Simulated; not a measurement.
# LuAlH6 (built on the sites of a database entry of LaAlH6): converging a phonon calculation, part 2 of 3

Wanted: convergence of the phonons of LuAlH6 (built on the sites of a database entry of LaAlH6) against cost.

DFT LDA, scalar-relativistic, plane waves, PAW.

So far, highest frequency on the path or at a solved wavevector (cm⁻¹): step 3 (the dispersion) 1725; step 4 (k-mesh 10×10×10, q mesh 2×2×2) 1732. The relaxed cell has a = 6.016, c = 5.792 Å (conventional setting).

The structure was built from a prototype and need not be the compound's stable phase.

## 5. Another k mesh, k-mesh 4×4×4, q mesh 2×2×2

The k mesh is changed to 4×4×4 on a small fixed q mesh, to find the coarsest that serves.

input.yaml reads:

```yaml
crystal:
  lattice:
    - [3.00800554, 1.7366744453, 1.9308137807]
    - [-3.00800554, 1.7366744453, 1.9308137807]
    - [0.0, -3.4733439794, 1.9308181981]
  atoms:
    - { symbol: Lu, position: [0.5, 0.5, 0.5] }
    - { symbol: Al, position: [0.0, 0.0, 0.0] }
    - { symbol: H, position: [0.9403584881, 0.3155379827, 0.3155379827] }
    - { symbol: H, position: [0.3155379827, 0.9403584881, 0.3155379827] }
    - { symbol: H, position: [0.3155379827, 0.3155379827, 0.9403584881] }
    - { symbol: H, position: [0.0596415119, 0.6844620173, 0.6844620173] }
    - { symbol: H, position: [0.6844620173, 0.0596415119, 0.6844620173] }
    - { symbol: H, position: [0.6844620173, 0.6844620173, 0.0596415119] }
kpoints:
  mp_grid: { grid: [4, 4, 4] }
hamiltonian:
  xc: lda
scf:
  occupations: { method: fixed }
output:
  eigenvalues: true
phonons:
  method: dfpt
  dielectric: true
  rigid_motions: translations
  qmesh: [2, 2, 2]
  temperatures: { t_max: 1000, t_step: 50 }
  qpath:
    path:
      - [[0.0, 0.0, 0.0], [0.5, 0.0, 0.0], [0.5, -0.5, 0.5], [0.37267946, -0.62732054, 0.37267946]]
      - [[0.37267946, 0.37267946, 0.37267946], [0.0, 0.0, 0.0], [0.5, -0.5, 0.0]]
    npoints: 10
```

Run with:

```console
dft run input.yaml --threads 4 --pin off --max-ram 14336MiB --backend cpu --events-out ev --progress --plain --runs-dir out
```

Numbers of over 12 decimals in the logs are rounded to 6 here.

The program printed:

```text
[...]
Crystal: 8 atoms, lattice volume = 60.519 Å³
Basis set: ecut = 420 eV, 1171 PW (Γ), exchange–correlation on 54×54×54 points (8 copies of the dense FFT grid, shifted against one another)
Bands: 25, of which v1, the nominal top of the filled ones, is band 17 counted from 1 (16 counted from 0)
Symmetry: 12 space group operations
k-points: 36 of 64 (irreducible under 1 space group operation, time reversal used)
[...]
SCF iter   1: F=—  HF=-15101.825659 eV  |F-HF|=—  |Δ(HF+E_count)|=         —  Δρ=9.78e-3  dr2=3.85e-2  ethr=1.77e-3  ⟨swp⟩=4.9  Hψ=4019  notcnv=0  defer=171
[...]
SCF iter  10: F=-15101.809934 eV  HF=-15101.809934 eV  |F-HF|=1.82e-12  |Δ(HF+E_count)|=  2.36e-11  Δρ=1.30e-7  dr2=5.90e-12  ethr=1.00e-12  ⟨swp⟩=15.0  Hψ=7649  notcnv=0
SCF 1 converged in 10 iterations: F = -15101.809934 eV  dr2 = 5.90e-12
[...]
DFPT response loops at Γ: preconditioner auto → none (the input reference at scf.mixing.eps_inf says where Resta's filter doesn't serve); β = 0.50; Broyden in place of MSR1
── the response to a field inside a basis, on 8×8×8 k-points: an SCF that follows is theirs, and a resumed run solves both again ──
Bands: 18, of which v1, the nominal top of the filled ones, is band 17 counted from 1 (16 counted from 0)
k-points: 60 of 512
[...]
Eigensolver: Dense (60 Hₖ)
SCF iter   1: F=—  HF=-15101.834797 eV  |F-HF|=—  |Δ(HF+E_count)|=         —  Δρ=5.48e-4  dr2=3.00e-4  ethr=1.00e-1
[...]
SCF iter   5: F=-15101.834699 eV  HF=-15101.834699 eV  |F-HF|=8.37e-11  |Δ(HF+E_count)|=   4.48e-7  Δρ=1.40e-5  dr2=4.10e-8  ethr=2.77e-9
SCF 1 converged in 5 iterations: F = -15101.834699 eV  dr2 = 4.10e-8
[...]
WARN: field response: ε∞ stands inside a basis, on 8×8×8 points; the force constants stand on the 4×4×4 k-mesh, whose period is 9.01 times the interband length at k = (0.0000, -0.5000, -0.5000), direct gap 2.709 eV, under 14: take them and everything formed from them as unconverged, and compare with a denser kpoints.mp_grid
[...]
SCF converged after 10 iterations
Free energy (F): -15101.809934 eV
[...]
Internal energy: -15101.809934 eV  (E = F + TS)
E sigma→0 (E₀):  -15101.809934 eV
Fermi energy:    8.133925 eV
[...]
--- Band table (eV; the first three rows and the last of 36) ---
  k-point 0: bands = [... 13 lower, 4.5847, 5.8989, 6.4642, 6.4642, 9.7610, 11.6047, 11.6047, 13.3422, ... 4 higher]
  k-point 1: bands = [... 13 lower, 4.3810, 5.5289, 6.7876, 7.1827, 10.8813, 11.2785, 12.8815, 13.9528, ... 4 higher]
  k-point 2: bands = [... 13 lower, 4.2067, 5.0304, 7.7383, 8.1339, 10.8526, 11.5110, 12.7647, 12.9494, ... 4 higher]
  k-point 35: bands = [... 13 lower, 4.0572, 4.1729, 4.5685, 4.5685, 11.3023, 11.4983, 13.1626, 13.1626, ... 4 higher]
--- Phonons (Γ-DFPT): 6 representative perturbations + reference, on 36 of 64 k-points (Σ response iterations 24) ---
  k mesh reduced under 1 symmetry operation, with k and −k counted as one. Each operation leaves every solved perturbation unchanged. A smaller set is not considered because the run solves the response to a homogeneous field
  ASR residual: 2.539e-4 → 0.000e0 eV/Å²; symmetrization residual: 2.375e-4 eV/Å²
[...]
ε∞ (high-frequency dielectric tensor):
        8.528676     0.000000    -0.000000
        0.000000     8.528676    -0.000000
       -0.000000    -0.000000     8.205689
  softest optical mode at Γ: -316.43 cm⁻¹; the repairs (sum rule, projections) moved no ω² at Γ by more than (39.23 cm⁻¹)²
  Born effective charges Z* (e; rows j = field, columns β = displacement):
    site 0:
         4.34555   -0.00000   -0.00000
        -0.00000    4.34555   -0.00000
         0.00000   -0.00000    3.87610
    site 1:
         2.20476    0.00000   -0.00000
         0.00000    2.20476    0.00000
         0.00000    0.00000    2.73213
    site 2:
        -1.33514   -0.42162   -0.14907
        -0.42162   -0.84829   -0.08607
        -0.18454   -0.10654   -1.10137
    site 3:
        -1.33514    0.42162    0.14907
         0.42162   -0.84829   -0.08607
         0.18454   -0.10654   -1.10137
    site 4:
        -0.60487   -0.00000   -0.00000
         0.00000   -1.57856    0.17214
         0.00000    0.21308   -1.10137
    site 5:
        -1.33514   -0.42162   -0.14907
        -0.42162   -0.84829   -0.08607
        -0.18454   -0.10654   -1.10137
    site 6:
        -1.33514    0.42162    0.14907
         0.42162   -0.84829   -0.08607
         0.18454   -0.10654   -1.10137
    site 7:
        -0.60487   -0.00000    0.00000
         0.00000   -1.57856    0.17214
         0.00000    0.21308   -1.10137
  Z* charge neutrality: 3.185e-3 e pre-enforcement
  solved inside a basis spanned on kpoints, on 8×8×8 k-points, its susceptibility summed on 12×12×12: ε∞ is read to err by 3.1e-2, Z* by 4.0e-2 e (field_mesh: kpoints solves on kpoints); Z* is corrected for what the basis lacks
  optical modes at Γ without the LO–TO term, one row a degenerate level:
      ω (cm⁻¹)  modes    IR ((D/Å)²/amu)
       -316.43      1             0.0000
        156.04      2            16.7545
        272.57      1            16.2779
        586.75      2           195.6388
        775.78      1           156.3225
        777.02      1             0.0000
        806.09      2             0.0000
        874.54      2            35.8101
        999.86      2             0.0000
       1135.16      1             0.0000
       1454.56      2           161.5995
       1574.84      1             8.5777
       1603.36      2             0.0000
[...]
optical modes at Γ + LO–TO along q̂ = [1.0000, 0.0000, 0.0000]:
      ω (cm⁻¹)  modes    IR ((D/Å)²/amu)
[...]
optical modes at Γ + LO–TO along q̂ = [0.0000, 1.0000, 0.0000]:
      ω (cm⁻¹)  modes    IR ((D/Å)²/amu)
[...]
optical modes at Γ + LO–TO along q̂ = [0.0000, 0.0000, 1.0000]:
      ω (cm⁻¹)  modes    IR ((D/Å)²/amu)
[...]
586.75      2           195.6388
        777.02      1             0.0000
        806.09      2             0.0000
        874.54      2            35.8101
        999.86      2             0.0000
       1135.16      1             0.0000
       1136.43      1           156.7932
       1454.56      1            80.7998
       1454.56      1            80.7998
       1593.45      1            21.5674
       1603.36      2             0.0000
       1729.96      1             0.0000
--- Phonons (arbitrary-q DFPT): 4 irreducible q on the 2×2×2 mesh ---
[...]
interpolated dispersion: 53 rows × 24 modes
[...]
```

It took 32 s on 4 threads of Intel Xeon 6975P-C (Granite Rapids), shared host; peak memory 0.69 GiB.

The run finished; it serves as a test, and its numbers are not taken as the result.

## 6. Another k mesh, k-mesh 6×6×6, q mesh 2×2×2

The k mesh is changed to 6×6×6 on a small fixed q mesh, to find the coarsest that serves.

input.yaml: that of step 5 with these lines changed.

```diff
@@ -15,3 +15,3 @@
 kpoints:
-  mp_grid: { grid: [4, 4, 4] }
+  mp_grid: { grid: [6, 6, 6] }
 hamiltonian:
```

The program printed:

```text
[...]
Crystal: 8 atoms, lattice volume = 60.519 Å³
Basis set: ecut = 420 eV, 1171 PW (Γ), exchange–correlation on 54×54×54 points (8 copies of the dense FFT grid, shifted against one another)
Bands: 25, of which v1, the nominal top of the filled ones, is band 17 counted from 1 (16 counted from 0)
Symmetry: 12 space group operations
[...]
ω (cm⁻¹)  modes    IR ((D/Å)²/amu)
[...]
optical modes at Γ + LO–TO along q̂ = [0.0000, 0.0000, 1.0000]:
      ω (cm⁻¹)  modes    IR ((D/Å)²/amu)
[...]
1455.71      1            81.2292
       1597.07      2             0.0000
       1597.37      1            21.9106
       1725.79      1             0.0000
--- Phonons (arbitrary-q DFPT): 4 irreducible q on the 2×2×2 mesh ---
[...]
interpolated dispersion: 53 rows × 24 modes
[...]
[key lines of the parts left out:]
SCF converged after 10 iterations
Free energy (F): -15101.835217 eV
Fermi energy:    8.128471 eV
```

The job ended after 73 s (4 threads; peak memory 1 GiB).

The highest optical mode at the zone centre (no LO-TO term) is 1725.8 cm⁻¹, +0.4 cm⁻¹ against the base run.

The log warns of the k mesh: “the force constants stand on the 6×6×6 k-mesh, whose period is 10.67 times the interband length at k = (0.0000, -0.5000, -0.5000), direct gap 2.715 eV, under 14: take them and everything formed from them as unconverged”.

## 7. Another k mesh, k-mesh 8×8×8, q mesh 2×2×2

The k mesh is changed to 8×8×8 on a small fixed q mesh, to find the coarsest that serves.

input.yaml: that of step 6 with these lines changed.

```diff
@@ -15,3 +15,3 @@
 kpoints:
-  mp_grid: { grid: [6, 6, 6] }
+  mp_grid: { grid: [8, 8, 8] }
 hamiltonian:
```

The program printed:

```text
[...]
Crystal: 8 atoms, lattice volume = 60.519 Å³
Basis set: ecut = 420 eV, 1171 PW (Γ), exchange–correlation on 54×54×54 points (8 copies of the dense FFT grid, shifted against one another)
Bands: 25, of which v1, the nominal top of the filled ones, is band 17 counted from 1 (16 counted from 0)
Symmetry: 12 space group operations
[...]
ω (cm⁻¹)  modes    IR ((D/Å)²/amu)
[...]
optical modes at Γ + LO–TO along q̂ = [0.0000, 0.0000, 1.0000]:
      ω (cm⁻¹)  modes    IR ((D/Å)²/amu)
[...]
1455.58      1            81.2359
       1596.30      2             0.0000
       1597.71      1            21.9280
       1725.45      1             0.0000
--- Phonons (arbitrary-q DFPT): 4 irreducible q on the 2×2×2 mesh ---
[...]
interpolated dispersion: 53 rows × 24 modes
[...]
[key lines of the parts left out:]
SCF converged after 10 iterations
Free energy (F): -15101.836479 eV
Fermi energy:    8.128069 eV
```

Run time: 2.5 min. Hardware: 4 threads; peak memory 1.7 GiB; 9.5 min of CPU time.

Frequencies (cm⁻¹) solved at each irreducible wavevector; negative means imaginary. Frequencies by wavevector, by row:

```csv
q in reciprocal lattice units,star,mode 1,mode 2,mode 3,mode 4,mode 22,mode 23,mode 24
0 0 0,1,-295.8,0,0,0,1596,1596,1726
0 0 -0.5,3,65.2,78,133.8,210.1,1612,1686,1696
0 -0.5 -0.5,3,77.3,87.1,91,182.6,1583,1648,1715
-0.5 -0.5 -0.5,1,107.2,107.2,126.5,238.1,1553,1652,1715
```

The highest optical mode at the zone centre (no LO-TO term) is 1725.5 cm⁻¹, +0.1 cm⁻¹ against the base run.

The log warns of the k mesh: “the force constants stand on the 8×8×8 k-mesh, whose period is 12.53 times the interband length at k = (0.0000, -0.5000, -0.5000), direct gap 2.716 eV, under 14: take them and everything formed from them as unconverged”.

## 8. Another cutoff, cutoff 170 eV, k-mesh 10×10×10

The cutoff is set to 170 eV on a small fixed q mesh.

input.yaml: that of step 7 with these lines changed.

```diff
@@ -15,3 +15,3 @@
 kpoints:
-  mp_grid: { grid: [8, 8, 8] }
+  mp_grid: { grid: [10, 10, 10] }
 hamiltonian:
@@ -24,4 +24,2 @@
   method: dfpt
-  dielectric: true
-  rigid_motions: translations
   qmesh: [2, 2, 2]
@@ -33 +31,3 @@
     npoints: 10
+basis:
+  ecutwfc: 170
```

The program printed:

```text
Warning: basis.ecutwfc = 170 eV is below the records' recommended 420 eV, and the density's cutoff is lower with it unless basis.ecutrho_ratio is high enough to keep the records' density cutoff: compare with a run at a higher cutoff
[...]
Crystal: 8 atoms, lattice volume = 60.519 Å³
Basis set: ecut = 170 eV, 299 PW (Γ), exchange–correlation on 36×36×36 points (8 copies of the dense FFT grid, shifted against one another)
Bands: 25, of which v1, the nominal top of the filled ones, is band 17 counted from 1 (16 counted from 0)
Symmetry: 12 space group operations
k-points: 116 of 1000
[...]
SCF iter   1: F=—  HF=-15087.598548 eV  |F-HF|=—  |Δ(HF+E_count)|=         —  Δρ=8.67e-2  dr2=2.32e0  ethr=1.77e-3  ⟨swp⟩=4.0  Hψ=9977  notcnv=0  defer=521
[...]
SCF iter   9: F=-15078.039246 eV  HF=-15078.039246 eV  |F-HF|=7.28e-12  |Δ(HF+E_count)|=  6.89e-10  Δρ=1.15e-7  dr2=6.59e-12  ethr=1.00e-12  ⟨swp⟩=8.7  Hψ=16258  notcnv=0
SCF 1 converged in 9 iterations: F = -15078.039246 eV  dr2 = 6.59e-12
[...]
k-points: 282 of 1000 (irreducible under 2 space group operations, time reversal used)
[...]
SCF iter   3: F=-15078.039246 eV  HF=-15078.039246 eV  |F-HF|=3.64e-12  |Δ(HF+E_count)|=  1.46e-11  Δρ=7.23e-8  dr2=4.55e-12  ethr=1.00e-12  ⟨swp⟩=1.0  Hψ=14517  notcnv=0
SCF 2 converged in 3 iterations: F = -15078.039246 eV  dr2 = 4.55e-12
[...]
Bands: 18, of which v1, the nominal top of the filled ones, is band 17 counted from 1 (16 counted from 0)
k-points: 110 of 1000
[...]
Eigensolver: Dense (110 Hₖ)
SCF iter   1: F=—  HF=-15108.435382 eV  |F-HF|=—  |Δ(HF+E_count)|=         —  Δρ=8.59e-2  dr2=2.36e0  ethr=1.00e-1
[...]
SCF iter   7: F=-15098.701185 eV  HF=-15098.701185 eV  |F-HF|=1.30e-7  |Δ(HF+E_count)|=   2.51e-7  Δρ=1.70e-5  dr2=7.64e-8  ethr=4.09e-9
SCF 1 converged in 7 iterations: F = -15098.701185 eV  dr2 = 7.64e-8
[...]
SCF converged after 9 iterations
Free energy (F): -15078.039246 eV
[...]
Internal energy: -15078.039246 eV  (E = F + TS)
E sigma→0 (E₀):  -15078.039246 eV
Fermi energy:    8.086512 eV
[...]
--- Band table (eV; the first three rows and the last of 116) ---
  k-point 0: bands = [... 13 lower, 4.6063, 5.9060, 6.4519, 6.4519, 9.6182, 11.4750, 11.4750, 13.0893, ... 4 higher]
  k-point 1: bands = [... 13 lower, 4.5567, 5.8740, 6.3800, 6.5818, 9.9458, 11.3892, 11.6751, 13.2633, ... 4 higher]
  k-point 2: bands = [... 13 lower, 4.4621, 5.6956, 6.5164, 6.9258, 10.5328, 11.2329, 12.2977, 13.6579, ... 4 higher]
  k-point 115: bands = [... 13 lower, 4.0200, 4.0200, 4.2799, 4.2799, 10.9693, 11.3741, 12.9308, 12.9308, ... 4 higher]
[...]
ASR residual: 2.195e-4 → 0.000e0 eV/Å²; symmetrization residual: 4.937e-6 eV/Å²
[...]
Unit cell's response to a homogeneous field: 3 representative field directions (Σ response iterations 18)
  ε∞ (high-frequency dielectric tensor):
        8.545446    -0.000000     0.000000
        0.000000     8.545446    -0.000000
        0.000000    -0.000000     8.151692
  ε⁰ (static dielectric tensor): not given — the deck does not say what the cell's rigid motions are, and on a molecule in a box or a wire the rigid rotations would enter the sum over the modes at Γ. For a crystal or a slab, whose only rigid motions are the translations, set phonons.rigid_motions: translations.
  Born effective charges Z* (e; rows j = field, columns β = displacement):
    site 0:
         5.45886    0.00000   -0.00000
        -0.00000    5.45886   -0.00000
        -0.00000   -0.00000    4.25880
    site 1:
         2.34347    0.00000   -0.00000
        -0.00000    2.34347    0.00000
        -0.00000    0.00000    2.65420
    site 2:
        -1.67396   -0.64704   -0.20824
        -0.64704   -0.92682   -0.12023
        -0.25552   -0.14753   -1.15217
    site 3:
        -1.67396    0.64704    0.20824
         0.64704   -0.92682   -0.12023
         0.25552   -0.14753   -1.15217
    site 4:
        -0.55325    0.00000   -0.00000
        -0.00000   -2.04752    0.24045
         0.00000    0.29505   -1.15217
    site 5:
        -1.67396   -0.64704   -0.20824
        -0.64704   -0.92682   -0.12023
        -0.25552   -0.14753   -1.15217
    site 6:
        -1.67396    0.64704    0.20824
         0.64704   -0.92682   -0.12023
         0.25552   -0.14753   -1.15217
    site 7:
        -0.55325    0.00000    0.00000
        -0.00000   -2.04752    0.24045
         0.00000    0.29505   -1.15217
  Z* charge neutrality: 2.565e-1 e pre-enforcement
  solved inside a basis spanned on the 10×10×10 k-mesh, on 10×10×10 k-points, its susceptibility summed on 14×14×14: ε∞ is read to err by 1.6e-1, Z* by 1.3e0 e; Z* is corrected for what the basis lacks
  optical modes at Γ without the LO–TO term, one row a degenerate level:
      ω (cm⁻¹)  modes    IR ((D/Å)²/amu)
       -351.30      1             0.0000
        165.70      2            25.8326
        281.56      1            21.1340
        516.46      2           248.8516
        733.28      1             0.0000
        740.94      1           175.5102
        764.29      2             0.0000
        846.26      2            92.1755
       1000.46      2             0.0000
       1131.76      1             0.0000
       1436.55      2           276.0831
       1558.72      1             6.0246
       1587.31      2             0.0000
[...]
optical modes at Γ + LO–TO along q̂ = [1.0000, 0.0000, 0.0000]:
      ω (cm⁻¹)  modes    IR ((D/Å)²/amu)
[...]
optical modes at Γ + LO–TO along q̂ = [0.0000, 1.0000, 0.0000]:
      ω (cm⁻¹)  modes    IR ((D/Å)²/amu)
[...]
optical modes at Γ + LO–TO along q̂ = [0.0000, 0.0000, 1.0000]:
      ω (cm⁻¹)  modes    IR ((D/Å)²/amu)
[...]
516.46      2           248.8516
        733.28      1             0.0000
        764.29      2             0.0000
        846.26      2            92.1755
       1000.46      2             0.0000
       1131.76      1             0.0000
       1160.23      1           181.6540
       1436.55      1           138.0415
       1436.55      1           138.0415
       1573.36      1            18.3480
       1587.31      2             0.0000
       1707.54      1             0.0000
--- Phonons (arbitrary-q DFPT): 4 irreducible q on the 2×2×2 mesh ---
[...]
interpolated dispersion: 53 rows × 24 modes
[...]
```

Elapsed: 2.1 min, on 4 threads; peak memory 1.6 GiB.

The run finished; it serves as a test, and its numbers are not taken as the result.

(Continued in part 3 of 3.)

[Logs are printed without paths, hosts, clocks, repeated set-up lines and the standing remarks that a program may print on its own settings, such as how far it seeks lower states.]

[Hosts, paths, dates, database ids (printed as entryN), source tags and the programs' standing remarks are cut or masked in the printed files.]
